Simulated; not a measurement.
**Lattice dynamics of SbP (model cell, started as zinc blende)**

Aim: the vibrations of SbP (model cell, started as zinc blende), their spectra, and whether the structure is stable.

Main program and level: unnamed code; DFT LDA, scalar-relativistic, plane waves, PAW.

The structure was built from a prototype and need not be the compound's stable phase.

## 1. Starting point

Symmetry: F-43m, No. 216, cubic system. Conventional cell: a = 5.970 Å, b = 5.970 Å, c = 5.970 Å, α = 90.00°, β = 90.00°, γ = 90.00°. Nearest to Sb lie 4 P at 2.58 Å. Nearest to P lie 4 Sb at 2.58 Å. Farther neighbours are not listed.

## 2. Relaxation

The cell and atoms are relaxed, since residual forces and stress would shift the frequencies.

input.yaml reads:

```yaml
crystal:
  lattice:
    - [0.0, 2.9849, 2.9849]
    - [2.9849, 0.0, 2.9849]
    - [2.9849, 2.9849, 0.0]
  atoms:
    - { symbol: Sb, position: [0.0, 0.0, 0.0] }
    - { symbol: P, position: [0.25, 0.25, 0.25] }
kpoints:
  mp_grid: { grid: [10, 10, 10] }
hamiltonian:
  xc: lda
scf:
  occupations: { method: gaussian, width: 0.1 }
output:
  forces: true
  stress: true
  eigenvalues: true
  write_density: true
  write_potential: true
  elf: true
  volumetric_format: npy
relax:
  adjacent_minimum: "off"
  f_tol: 0.005
  max_steps: 80
  cell: { stress_tol: 0.05 }
```

Command:

```bash
$ dft run input.yaml --threads 4 --pin off --max-ram 7168MiB --backend cpu --events-out ev --progress --plain --runs-dir out
```

Numbers of over 12 decimals in the logs are rounded to 6 here.

Log:

```text
Engine: dft, aarch64-unknown-linux-gnu
Pseudopotentials: kind: paw
Pseudopotential: Sb, paw, valence charge 15, recommended cutoff 420 eV (normal), Sb.paw
Pseudopotential: P, paw, valence charge 5, recommended cutoff 420 eV (normal), P.paw
Functional definition: SPW92
  exchange = slater_x
  correlation = pw_c
Crystal: 2 atoms, lattice volume = 53.189 Å³
Basis set: ecut = 420 eV, 1037 PW (Γ)
Bands: 14, of which v1, the nominal top of the filled ones, is band 10 counted from 1 (9 counted from 0)
Symmetry: 24 space group operations
Space group: F-43m (ITA 216), of the structure as read, at distance tolerance 3.8e-5 Å
k-points: 47 of 1000 (time reversal used)
Non-local potential: Sb, projectors of the file, l = 0: 2, l = 1: 2, l = 2: 2, l = 3: 2
Non-local potential: P, projectors of the file, l = 0: 2, l = 1: 2, l = 2: 2
PAW form: soft (Blöchl's): semilocal exchange-correlation on the pseudo side does not see the compensation charge
PAW frozen core: Sb, regenerated for the run's functional, and the local potential with it (the file was generated under x = pbe(κ = 0.804, μ = 0.219515), c = pbe(β = 0.066725))
PAW frozen core: P, regenerated for the run's functional, and the local potential with it (the file was generated under x = pbe(κ = 0.804, μ = 0.219515), c = pbe(β = 0.066725))
PAW one-centre angular grid: Sb, 590 points (default); XC on 64 Gauss nodes
PAW one-centre angular grid: P, 110 points (default); XC on 64 Gauss nodes
Initial density: superposition of atomic densities (neutral atoms: chi_scale 0, normalization atom), corrected by the library's trained network
Initial wavefunctions: pseudopotential atomic-orbital guess
Functional: x = slater, c = lda
SCF iter   1: F=—  HF=-7060.669374 eV  |F-HF|=—  |Δ(HF+E_count)|=         —  Δρ=6.20e-3  dr2=1.48e-2  ethr=1.77e-3  ⟨swp⟩=6.1  Hψ=4149  notcnv=0
preconditioner: auto → Kerker (q_TF=auto, 2.318 Å⁻¹)  [metal: Δε(μ)=0.051 eV  Ē_g=9.287 eV  σ=0.100 eV  W_gap=0.28  n_scr=14 (ndim 8)  ℏωp=16.1 eV  f_vac=0.002  D(μ)=2.07/eV (n_scr^D=14)]
SCF iter   2: F=—  HF=-7060.665233 eV  |F-HF|=—  |Δ(HF+E_count)|=   4.14e-3  Δρ=3.53e-3  dr2=4.82e-3  ethr=7.41e-5  ⟨swp⟩=1.6  Hψ=1081  notcnv=0
SCF iter   3: F=—  HF=-7060.663738 eV  |F-HF|=—  |Δ(HF+E_count)|=   1.49e-3  Δρ=4.97e-4  dr2=9.43e-5  ethr=2.41e-5  ⟨swp⟩=2.6  Hψ=1165  notcnv=0
SCF iter   4: F=—  HF=-7060.663720 eV  |F-HF|=—  |Δ(HF+E_count)|=   1.82e-5  Δρ=2.59e-4  dr2=2.26e-5  ethr=4.71e-7  ⟨swp⟩=2.0  Hψ=1143  notcnv=0
SCF iter   5: F=—  HF=-7060.663705 eV  |F-HF|=—  |Δ(HF+E_count)|=   1.54e-5  Δρ=5.86e-5  dr2=2.87e-6  ethr=1.13e-7  ⟨swp⟩=2.0  Hψ=1135  notcnv=0
SCF iter   6: F=—  HF=-7060.663704 eV  |F-HF|=—  |Δ(HF+E_count)|=   3.28e-7  Δρ=1.86e-5  dr2=3.64e-7  ethr=1.43e-8  ⟨swp⟩=2.9  Hψ=1140  notcnv=0
SCF iter   7: F=-7060.663704 eV  HF=-7060.663704 eV  |F-HF|=2.72e-8  |Δ(HF+E_count)|=   1.72e-8  Δρ=9.35e-6  dr2=4.12e-8  ethr=5.00e-10  ⟨swp⟩=11.4  Hψ=4950  notcnv=0
SCF 1 converged in 7 iterations: F = -7060.663704 eV  dr2 = 4.12e-8
  greatest PAW one-centre occupation: 0.998 electrons in one spin orbital (limit 2), on the Sb atom at site 0 (counted from 0), in its partial waves of l = 2
relax step   1: F+E_penalty+E_count = -7060.66370439 eV  Δ(F+E_penalty+E_count) = +0.000e0 eV  max|allowed force component| = 1.517e-15 eV/Å  Δτ_max = 0.0000 Å  P = +5.468 GPa  Ω = 53.189 Å³  (7 SCF iters, dr2 threshold 1.00e-7 eV, accepted)
Crystal: 2 atoms, lattice volume = 59.289 Å³
Basis set: ecut = 420 eV, 1139 PW (Γ)
Initial density: handed on by an earlier stage of this run
Initial wavefunctions: those handed on with the density
iter 1 solved again at ethr=5.62e-5 eV; its pass at ethr=3.10e-3 eV (dr2=1.12e-2 eV) is discarded
SCF iter   1: F=—  HF=-7060.750211 eV  |F-HF|=—  |Δ(HF+E_count)|=         —  Δρ=3.25e-3  dr2=1.18e-2  ethr=5.62e-5  ⟨swp⟩=2.0  Hψ=5169  notcnv=0
preconditioner: auto → Kerker (q_TF=auto, 2.276 Å⁻¹)  [metal: Δε(μ)=0.038 eV  Ē_g=8.792 eV  σ=0.100 eV  W_gap=0.21  n_scr=14 (ndim 8)  ℏωp=15.3 eV  f_vac=0.007  D(μ)=2.23/eV (n_scr^D=14)]
SCF iter   2: F=—  HF=-7060.747597 eV  |F-HF|=—  |Δ(HF+E_count)|=   2.61e-3  Δρ=1.64e-3  dr2=2.51e-3  ethr=5.62e-5  ⟨swp⟩=1.2  Hψ=673  notcnv=0
SCF iter   3: F=—  HF=-7060.747066 eV  |F-HF|=—  |Δ(HF+E_count)|=   5.31e-4  Δρ=5.18e-4  dr2=2.86e-4  ethr=1.25e-5  ⟨swp⟩=2.0  Hψ=796  notcnv=0
SCF iter   4: F=—  HF=-7060.746988 eV  |F-HF|=—  |Δ(HF+E_count)|=   7.79e-5  Δρ=1.35e-4  dr2=2.19e-5  ethr=1.43e-6  ⟨swp⟩=2.2  Hψ=847  notcnv=0
SCF iter   5: F=—  HF=-7060.746989 eV  |F-HF|=—  |Δ(HF+E_count)|=   8.07e-7  Δρ=5.19e-5  dr2=2.68e-6  ethr=1.10e-7  ⟨swp⟩=2.0  Hψ=905  notcnv=0
SCF iter   6: F=-7060.746989 eV  HF=-7060.746989 eV  |F-HF|=2.95e-8  |Δ(HF+E_count)|=   1.02e-7  Δρ=6.08e-6  dr2=2.86e-8  ethr=1.00e-9  ⟨swp⟩=10.5  Hψ=5441  notcnv=0
SCF 2 converged in 6 iterations: F = -7060.746989 eV  dr2 = 2.86e-8
relax step   2: F+E_penalty+E_count = -7060.74698878 eV  Δ(F+E_penalty+E_count) = -8.328e-2 eV  max|allowed force component| = 1.240e-15 eV/Å  Δτ_max = 0.0000 Å  P = -0.506 GPa  Ω = 59.289 Å³  energy of the carried Pulay correction = -1.538e-3 eV  (6 SCF iters, dr2 threshold 2.00e-7 eV, accepted)
Crystal: 2 atoms, lattice volume = 58.719 Å³
iter 1 solved again at ethr=5.39e-7 eV; its pass at ethr=3.10e-3 eV (dr2=1.08e-4 eV) is discarded
SCF iter   1: F=—  HF=-7060.748162 eV  |F-HF|=—  |Δ(HF+E_count)|=         —  Δρ=2.70e-4  dr2=8.27e-5  ethr=5.39e-7  ⟨swp⟩=3.1  Hψ=4742  notcnv=0
preconditioner: auto → Kerker (q_TF=auto, 2.280 Å⁻¹)  [metal: Δε(μ)=0.043 eV  Ē_g=8.850 eV  σ=0.100 eV  W_gap=0.24  n_scr=14 (ndim 8)  ℏωp=15.3 eV  f_vac=0.006  D(μ)=2.14/eV (n_scr^D=14)]
SCF iter   2: F=—  HF=-7060.748144 eV  |F-HF|=—  |Δ(HF+E_count)|=   1.82e-5  Δρ=1.31e-4  dr2=1.64e-5  ethr=4.14e-7  ⟨swp⟩=1.2  Hψ=704  notcnv=0
SCF iter   3: F=—  HF=-7060.748140 eV  |F-HF|=—  |Δ(HF+E_count)|=   3.93e-6  Δρ=4.38e-5  dr2=2.17e-6  ethr=8.18e-8  ⟨swp⟩=1.7  Hψ=745  notcnv=0
SCF iter   4: F=-7060.748139 eV  HF=-7060.748139 eV  |F-HF|=8.90e-9  |Δ(HF+E_count)|=   7.24e-7  Δρ=1.08e-5  dr2=1.23e-7  ethr=1.00e-9  ⟨swp⟩=10.6  Hψ=5343  notcnv=0
SCF 3 converged in 4 iterations: F = -7060.748139 eV  dr2 = 1.23e-7
relax step   3: F+E_penalty+E_count = -7060.74813947 eV  Δ(F+E_penalty+E_count) = -1.151e-3 eV  max|allowed force component| = 1.240e-15 eV/Å  Δτ_max = 0.0000 Å  P = -0.062 GPa  Ω = 58.719 Å³  energy of the carried Pulay correction = -1.402e-3 eV  (4 SCF iters, dr2 threshold 2.00e-7 eV, accepted)
[...]
relax step   4: F+E_penalty+E_count = -7060.74817222 eV  Δ(F+E_penalty+E_count) = -3.274e-5 eV  max|allowed force component| = 1.092e-15 eV/Å  Δτ_max = 0.0000 Å  P = -0.002 GPa  Ω = 58.644 Å³  energy of the carried Pulay correction = -1.384e-3 eV  (4 SCF iters, dr2 threshold 9.48e-9 eV, accepted)
Initial wavefunctions: pseudopotential atomic-orbital guess (no wavefunctions were taken with the density)
iter 1 solved again at ethr=2.30e-7 eV; its pass at ethr=3.10e-3 eV (dr2=4.60e-5 eV) is discarded
SCF iter   1: F=—  HF=-7060.749790 eV  |F-HF|=—  |Δ(HF+E_count)|=         —  Δρ=1.01e-4  dr2=7.04e-7  ethr=2.30e-7  ⟨swp⟩=4.3  Hψ=6214  notcnv=0
preconditioner: auto → Kerker (q_TF=auto, 2.280 Å⁻¹)  [metal: Δε(μ)=0.041 eV  Ē_g=8.854 eV  σ=0.100 eV  W_gap=0.23  n_scr=14 (ndim 8)  ℏωp=15.3 eV  f_vac=0.006  D(μ)=2.16/eV (n_scr^D=14)]
SCF iter   2: F=—  HF=-7060.749791 eV  |F-HF|=—  |Δ(HF+E_count)|=   1.35e-6  Δρ=5.25e-5  dr2=1.80e-7  ethr=3.52e-9  ⟨swp⟩=2.1  Hψ=957  notcnv=0
SCF iter   3: F=—  HF=-7060.749792 eV  |F-HF|=—  |Δ(HF+E_count)|=   3.43e-7  Δρ=3.00e-6  dr2=1.23e-9  ethr=8.99e-10  ⟨swp⟩=2.3  Hψ=916  notcnv=0
SCF iter   4: F=—  HF=-7060.749792 eV  |F-HF|=—  |Δ(HF+E_count)|=  7.64e-10  Δρ=5.92e-7  dr2=2.49e-10  ethr=6.16e-12  ⟨swp⟩=2.0  Hψ=1160  notcnv=0
SCF iter   5: F=—  HF=-7060.749792 eV  |F-HF|=—  |Δ(HF+E_count)|=  1.27e-11  Δρ=1.51e-7  dr2=3.00e-11  ethr=1.25e-12  ⟨swp⟩=2.7  Hψ=1142  notcnv=0
SCF iter   6: F=-7060.749792 eV  HF=-7060.749792 eV  |F-HF|=1.82e-12  |Δ(HF+E_count)|=  5.46e-12  Δρ=6.20e-8  dr2=3.50e-12  ethr=1.00e-12  ⟨swp⟩=7.4  Hψ=3426  notcnv=0
SCF 5 converged in 6 iterations: F = -7060.749792 eV  dr2 = 3.50e-12
relax step   5: F+E_penalty+E_count = -7060.74979165 eV  Δ(F+E_penalty+E_count) = -1.619e-3 eV  max|allowed force component| = 1.092e-15 eV/Å  Δτ_max = 0.0000 Å  P = +0.016 GPa  Ω = 58.644 Å³  stress off target by 1.60e-2 GPa  SCF on the basis re-selected at this cell (its energy is not comparable with the rows above)  (6 SCF iters)
basis re-selected at this cell: Δ(F+E_penalty+E_count) = -1.619e-3 eV, ΔP = +0.018 GPa vs the last step (what re-selecting the basis moved, of the pressure what is left beyond the Pulay correction that the steps carried, after the strain that the cell walked since its last selection, with what the two solves' SCF thresholds leave and, on support functions, any second-order correction that the steps lacked; it is no m [...]
SCF converged after 6 iterations
Free energy (F): -7060.749792 eV
Harris-Foulkes:  -7060.749792 eV  (|F-HF|=1.82e-12)
Internal energy: -7060.739008 eV  (E = F + TS)
E sigma→0 (E₀):  -7060.744400 eV
Entropy (-TS):   -0.010783 eV (-5.392 meV/atom)
Fermi energy:    6.603897 eV
--- Per-component energies (eV) ---
  E_band       = -216.053028
  E_kinetic    = 276.442055
  E_local      = -1959.178566  (includes V_loc(G=0)·N_el)
  E_nonlocal   = 401.580621
  E_hartree    = 861.722635
  E_xc         = -197.664792
  E_vxc        = -156.353275  (∫ρ·V_xc dr)
  E_paw        = -4965.776001  (= ΣΔE_a)
  E_vpaw       = -501.989116  (= ΣTr[D̂ρ^β])
  E_aug_tail   = 0.000001  (compensation charges beyond the density's cutoff)
  E_ewald      = -1478.541137
  E_core_change = 0.676175  (= ΣΔE_core)
  E_smearing   = -0.010783  (= −TS)
  E_closure    = 0.000000  (closes the sum)
  Σ components = -7060.749792   (vs F -7060.749792, Δ=0.00e0)
--- Forces (eV/Å), atoms counted from 1 ---
  atom   1  Sb    -0.00000000     0.00000000     0.00000000
  atom   2  P      0.00000000    -0.00000000    -0.00000000
  max |Σ_I F_I| component: 8.51e-16 eV/Å
--- Stress (GPa, compression-positive) ---
        0.015993      -0.000000      -0.000000
       -0.000000       0.015993       0.000000
       -0.000000       0.000000       0.015993
  P = ⅓ Tr σ = 0.0160 GPa (0.160 kbar)
--- Band table (eV; the first three rows and the last of 47) ---
  k-point 0: bands = [... 6 lower, 2.1267, 4.4718, 4.4718, 4.4718, 7.2578, 7.2578, 7.2578, 11.4210]
  k-point 1: bands = [... 6 lower, 1.5555, 4.3446, 4.3446, 4.6741, 7.4442, 7.4442, 7.4563, 11.8612]
  k-point 2: bands = [... 6 lower, 0.4379, 4.0706, 4.0706, 4.7286, 7.8439, 7.8439, 8.2140, 12.6998]
  k-point 46: bands = [... 6 lower, -3.1810, 2.0563, 2.1046, 7.3824, 7.6621, 9.4412, 10.1686, 12.9127]
--- Relaxed structure (4 steps of the walk, 4 accepted, 1 SCFs on fresh bases) ---
  F+E_penalty+E_count = -7060.74979165 eV   max|allowed force component| = 1.092e-15 eV/Å   (the final SCF, on the basis selected at the relaxed cell)
  cell:  # Å, volume = 58.6444 Å³
    - [0, 3.083654, 3.083654]
    - [3.083654, 0, 3.083654]
    - [3.083654, 3.083654, 0]
  atoms:
    - { symbol: Sb, position: [0, 0, 0] }
    - { symbol: P, position: [0.25, 0.25, 0.25] }
```

Wall time 4.6 s (4 threads of Arm Neoverse V2, shared host); peak memory 0.38 GiB; 17 s of CPU time.

The steps of the relaxation:

```csv
step,energy less that of the first step (eV),largest force component (eV/Å),pressure (GPa),volume (Å³)
1,0.0000,0.0000,5.47,53.19
2,-0.0833,0.0000,-0.51,59.29
3,-0.0844,0.0000,-0.06,58.72
4,-0.0845,0.0000,0.00,58.64
5*,-0.0861,0.0000,0.02,58.64
```

Relaxation steps marked * repeat the geometry before them on a plane-wave basis chosen anew for their cell, so energy and pressure can jump there.

The run keeps the 24 symmetry operations that it works with, so distortions that break them were not tested.

```csv
"conventional cell, symmetrised",before,after,change
a (Å),5.970,6.167,+3.3 %
b (Å),5.970,6.167,+3.3 %
c (Å),5.970,6.167,+3.3 %
volume (Å³/atom),26.59,29.32,+10.3 %
```

The relaxed structure:

```xyz
2
Lattice="0.0000 3.0837 3.0837 3.0837 0.0000 3.0837 3.0837 3.0837 0.0000" Properties=species:S:1:pos:R:3 pbc="T T T"
Sb    0.0000    0.0000    0.0000
P     1.5418    1.5418    1.5418
```

Numbers from this step:

```yaml
pressure: 0.01599 GPa
volume_per_atom: 29.32 Å³
gap_on_the_k_mesh: 0 eV
```

Electrostatic potential energy in the ac plane of a cell with a along [110], b along [-110] and c along [001] of the cube at fractional y = 0.000, with atoms of Sb and P within 0.2 Å of it. With pseudopotentials it is smooth inside the atoms' cores, unlike the true potential.

Ten even steps from '_' (-50 eV) to '@' (11 eV), each cell a mean:
```
====++%%@@@@@@@@%%**========++%%@@@@@@@@%%**====
==++##%%%%##**%%%%%%**====++##%%%%##**%%%%%%**==
####%%%%++....--##%%%%######%%%%++....--##%%%%##
@@@@@@%%::______**%%@@@@@@@@@@%%::______**%%@@@@
@@@@@@%%--____..**@@@@@@@@@@@@%%--____..**@@@@@@
@@@@@@@@##==--++%%@@@@@@@@@@@@@@##==--++%%@@@@@@
@@@@@@@@@@%%%%%%@@@@@@@@@@@@@@@@@@%%%%%%@@@@@@@@
@@@@@@@@@@@@@@@@@@@@@@@@@@@@@@@@@@@@@@@@@@@@@@@@
@@@@@@@@@@@@@@@@@@@@@@@@@@@@@@@@@@@@@@@@@@@@@@@@
@@@@@@@@@@@@@@@@@@@@@@@@@@@@@@@@@@@@@@@@@@@@@@@@
@@@@@@@@@@@@@@@@@@@@@@@@@@@@@@@@@@@@@@@@@@@@@@@@
@@@@@@@@@@@@@@@@@@@@@@@@@@@@@@@@@@@@@@@@@@@@@@@@
%%%%@@@@@@@@@@@@@@@@@@%%%%%%@@@@@@@@@@@@@@@@@@%%
++**%%@@@@@@@@@@@@%%##**++**%%@@@@@@@@@@@@%%##**
====**%%@@@@@@@@@@##++======**%%@@@@@@@@@@##++==
====++%%@@@@@@@@%%**========++%%@@@@@@@@%%**====
```
Columns run along a (8.7 Å; values clipped at the 3rd and 97th percentile), rows up along c (6.2 Å), edges of the conventional cell, whose origin can differ from the input's. Atoms in or near the plane, at fractional coordinates: Sb at (0.50, 0.00), Sb at (0.00, 0.00), P at (0.75, 0.75), P at (0.25, 0.75).

Valence density in the ac plane of a cell with a along [110], b along [-110] and c along [001] of the cube at fractional y = 0.000, with atoms of Sb and P within 0.2 Å of it. It is the smooth field of the valence electrons, not physical close to the nuclei.

Values in e/Å³, 9 rows by 16 columns, each cell a mean:
```
 7  1  0  0  0  0  1  5  7  1  0  0  0  0  1  5
 0  0  1  1  1  1  0  0  0  0  1  1  1  1  0  0
 0  0  0  0  0  1  0  0  0  0  0  0  0  1  0  0
 0  0  0  0  0  0  0  0  0  0  0  0  0  0  0  0
 0  0  0  0  0  0  0  0  0  0  0  0  0  0  0  0
 0  0  0  0  0  0  0  0  0  0  0  0  0  0  0  0
 0  0  0  0  0  0  0  0  0  0  0  0  0  0  0  0
 1  0  0  0  0  0  0  1  1  0  0  0  0  0  0  1
11  2  0  0  0  0  1  7 11  2  0  0  0  0  1  7
```
Columns run along a (8.7 Å), rows up along c (6.2 Å), edges of the conventional cell, whose origin can differ from the input's. Atoms in or near the plane, at fractional coordinates: Sb at (0.50, 0.00), Sb at (0.00, 0.00), P at (0.75, 0.75), P at (0.25, 0.75).

ELF in the ac plane of a cell with a along [110], b along [-110] and c along [001] of the cube at fractional y = 0.000, with atoms of Sb and P within 0.2 Å of it. It is the smooth field of the valence electrons, not physical close to the nuclei.

Ten even steps from '0' (0.00) to '9' (0.83), each cell a mean:
```
014556665420014556665420
235789997543235789997543
446897599754446897599754
446981059744446981059744
125882159732125882159732
014798898520014798898520
002478876310002478876310
000234442100000234442100
000011111000000011111000
000000000000000000000000
100000000000100000000000
221100000122221100000122
444210001344444210001344
445420013544445420013544
124531124531124531124531
014442234420014442234420
```
Columns run along a (8.7 Å), rows up along c (6.2 Å), edges of the conventional cell, whose origin can differ from the input's. Atoms in or near the plane, at fractional coordinates: Sb at (0.50, 0.00), Sb at (0.00, 0.00), P at (0.75, 0.75), P at (0.25, 0.75).

In this step the volume went from 26.59 to 29.32 Å³/atom.

## 3. Relaxation

The relaxation is repeated from its end on the same settings, as a check that it has come to rest.

input.yaml, as its differences from that of step 2:

```diff
@@ -2,5 +2,5 @@
   lattice:
-    - [0.0, 2.9849, 2.9849]
-    - [2.9849, 0.0, 2.9849]
-    - [2.9849, 2.9849, 0.0]
+    - [0.0, 3.0836538304, 3.0836538304]
+    - [3.0836538304, 0.0, 3.0836538304]
+    - [3.0836538304, 3.0836538304, 0.0]
   atoms:
```

Log:

```text
[...]
Crystal: 2 atoms, lattice volume = 58.644 Å³
Basis set: ecut = 420 eV, 1139 PW (Γ)
Bands: 14, of which v1, the nominal top of the filled ones, is band 10 counted from 1 (9 counted from 0)
Symmetry: 24 space group operations
[...]
k-points: 47 of 1000 (time reversal used)
[...]
k-point 46: bands = [... 6 lower, -3.1810, 2.0563, 2.1046, 7.3824, 7.6621, 9.4412, 10.1686, 12.9127]
--- Relaxed structure (1 steps of the walk, 1 accepted, 1 SCFs on fresh bases) ---
[...]
cell:  # Å, volume = 58.6444 Å³
    - [0.0, 3.0836538304, 3.0836538304]
    - [3.0836538304, 0.0, 3.0836538304]
    - [3.0836538304, 3.0836538304, 0.0]
  atoms:
    - { symbol: Sb, position: [0.0, 0.0, 0.0] }
    - { symbol: P, position: [0.250000, 0.250000, 0.250000] }
[key lines of the parts left out:]
SCF converged after 5 iterations
Free energy (F): -7060.749792 eV
Fermi energy:    6.603897 eV
P = ⅓ Tr σ = 0.0160 GPa (0.160 kbar)
```

Wall time 2.1 s (4 threads); peak memory 0.38 GiB; 7.6 s of CPU time.

Little changed from the start: no atom moved by 0.005 Å and no cell edge by 0.1 %.

In this step the volume went from 29.32 to 29.32 Å³/atom.

## 4. Relaxing to small forces for the phonons

Phonons need a cell at rest on their own settings, so the relaxation is repeated with tight tolerances on forces and stress on the k mesh and occupations of the first response run.

input.yaml, the sections that differ from step 3:

```yaml
kpoints:
  mp_grid: { grid: [12, 12, 12] }
scf:
  occupations: { method: methfessel_paxton, width: 0.15 }
output:
  forces: true
  stress: true
  eigenvalues: true
relax:
  adjacent_minimum: "off"
  f_tol: 0.001
  max_steps: 60
  cell: { stress_tol: 0.01 }
# crystal, hamiltonian: as in step 3
```

Log:

```text
[...]
Crystal: 2 atoms, lattice volume = 58.644 Å³
Basis set: ecut = 420 eV, 1139 PW (Γ)
Bands: 14, of which v1, the nominal top of the filled ones, is band 10 counted from 1 (9 counted from 0)
Symmetry: 24 space group operations
[...]
k-points: 72 of 1728 (time reversal used)
[...]
k-point 71: bands = [... 6 lower, -3.1399, 2.0455, 2.0961, 7.6430, 8.2454, 8.9251, 9.9897, 12.9806]
--- Relaxed structure (3 steps of the walk, 3 accepted, 1 SCFs on fresh bases) ---
[...]
cell:  # Å, volume = 58.3667 Å³
    - [0, 3.078778, 3.078778]
    - [3.078778, 0, 3.078778]
    - [3.078778, 3.078778, 0]
  atoms:
    - { symbol: Sb, position: [0, 0, 0] }
    - { symbol: P, position: [0.25, 0.25, 0.25] }
[key lines of the parts left out:]
SCF converged after 7 iterations
Free energy (F): -7060.766145 eV
Fermi energy:    6.745614 eV
P = ⅓ Tr σ = -0.0009 GPa (-0.009 kbar)
```

Wall time 5.4 s (4 threads); peak memory 0.41 GiB; 20 s of CPU time.

Relaxation path:

```csv
step,energy less that of the first step (eV),largest force component (eV/Å),pressure (GPa),volume (Å³)
1,0.0000,0.0000,-0.22,58.64
2,-0.0003,0.0000,0.07,58.28
3,-0.0003,0.0000,0.00,58.37
4*,-0.0002,0.0000,0.00,58.37
```

Relaxation steps marked * repeat the geometry before them on a plane-wave basis chosen anew for their cell, so energy and pressure can jump there.

Forces are held to the 24 operations that the run works with; a distortion that breaks them can't arise in this run.

```csv
"conventional cell, symmetrised",before,after,change
a (Å),6.167,6.158,-0.2 %
b (Å),6.167,6.158,-0.2 %
c (Å),6.167,6.158,-0.2 %
volume (Å³/atom),29.32,29.18,-0.5 %
```

Final coordinates:

```
Sb P
1.0
     0.00000    3.07878    3.07878
     3.07878    0.00000    3.07878
     3.07878    3.07878    0.00000
Sb P
1 1
Cartesian
  0.0000 0.0000 0.0000
  1.5394 1.5394 1.5394
```

Numbers from this step:

- pressure: -8.54e-4 GPa
- volume per atom: 29.18 Å³

The forces vanish by symmetry and the pressure is -0.001 GPa, within the tolerances set. The cell now holds 29.18 Å³/atom.

(Continued in part 2 of 2.)

[Logs are printed without paths, hosts, clocks, repeated set-up lines and the standing remarks that a program may print on its own settings, such as how far it seeks lower states.]

[Hosts, paths, dates, database ids (printed as entryN), source tags and the programs' standing remarks are cut or masked in the printed files.]
